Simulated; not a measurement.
System: armchair germanene nanoribbon (N = 9, H edges).

The structure is that after relaxation.

The cell holds 22 atoms: 18 Ge and 4 H. Cell: a = 25.966 Å, b = 7.670 Å, c = 7.144 Å, α = 90.0°, β = 90.0°, γ = 90.0°. Vacuum lies along a and b. The structure's axis is c.

```xyz
22
Lattice="25.9660 0.0000 0.0000 0.0000 7.6700 0.0000 0.0000 0.0000 7.1438" Properties=species:S:1:pos:R:3
Ge    5.0346    4.1851    0.0572
Ge    8.9653    4.1586    7.1487
Ge   12.9830    4.1642    7.1465
Ge   17.0007    4.1586    7.1487
Ge   20.9314    4.1851    0.0572
Ge    5.0346    3.4849    2.3240
Ge    8.9653    3.5114    2.3764
Ge   12.9830    3.5058    2.3786
Ge   17.0007    3.5114    2.3764
Ge   20.9314    3.4849    2.3240
H     3.6957    3.8689    3.0356
H    22.2703    3.8689    3.0356
Ge    6.9664    4.1797    3.5805
Ge   10.9800    4.1765    3.5838
Ge   14.9860    4.1765    3.5838
Ge   18.9996    4.1797    3.5805
Ge    6.9664    3.4903    5.9446
Ge   10.9800    3.4935    5.9412
Ge   14.9860    3.4935    5.9412
Ge   18.9996    3.4903    5.9446
H     3.6957    3.8011    6.4894
H    22.2703    3.8011    6.4894
```

Computed with an electronic-structure code: DFT PBE, plane waves, PAW; relaxation at a fixed period. Settings: stretch 1.02, cutoff 420 eV, 1×1×9 k-mesh, Fermi-Dirac occupations, smearing width 0.05 eV, PAW set soft 2. Values taken over the cell's volume include its vacuum.

Q: What does the calculation give for the electronic bands?

The 256 valence electrons fill 128 bands exactly, which allows a gap. On this path the gap is direct, 0.36 eV, with the valence top at Γ and the conduction bottom at Γ.

The electronic bands at the labelled points (eV, zero at the Fermi level; v1 is the highest filled band, c1 the lowest empty one):

| point | v4 | v3 | v2 | v1 | c1 | c2 | c3 | c4 |
| --- | --- | --- | --- | --- | --- | --- | --- | --- |
| Γ | -0.78 | -0.63 | -0.34 | -0.18 | 0.18 | 0.41 | 0.51 | 0.66 |
| halfway | -1.01 | -0.96 | -0.85 | -0.67 | 0.65 | 0.85 | 0.94 | 1.14 |
| Z | -1.51 | -1.23 | -1.20 | -1.07 | 0.82 | 0.98 | 1.05 | 1.41 |

Measured cost: 1.9 min on 4 threads of Intel Xeon 6975P-C (Granite Rapids), shared host (relaxation of atoms and bands, PBE, Ge9H2, 22 atoms, k-mesh 1×1×9, cutoff 420 eV).

[Logs are printed without paths, hosts, clocks, repeated set-up lines and the standing remarks that a program may print on its own settings, such as how far it seeks lower states.]

[Hosts, paths, dates, database ids (printed as entryN), source tags and the programs' standing remarks are cut or masked in the printed files.]
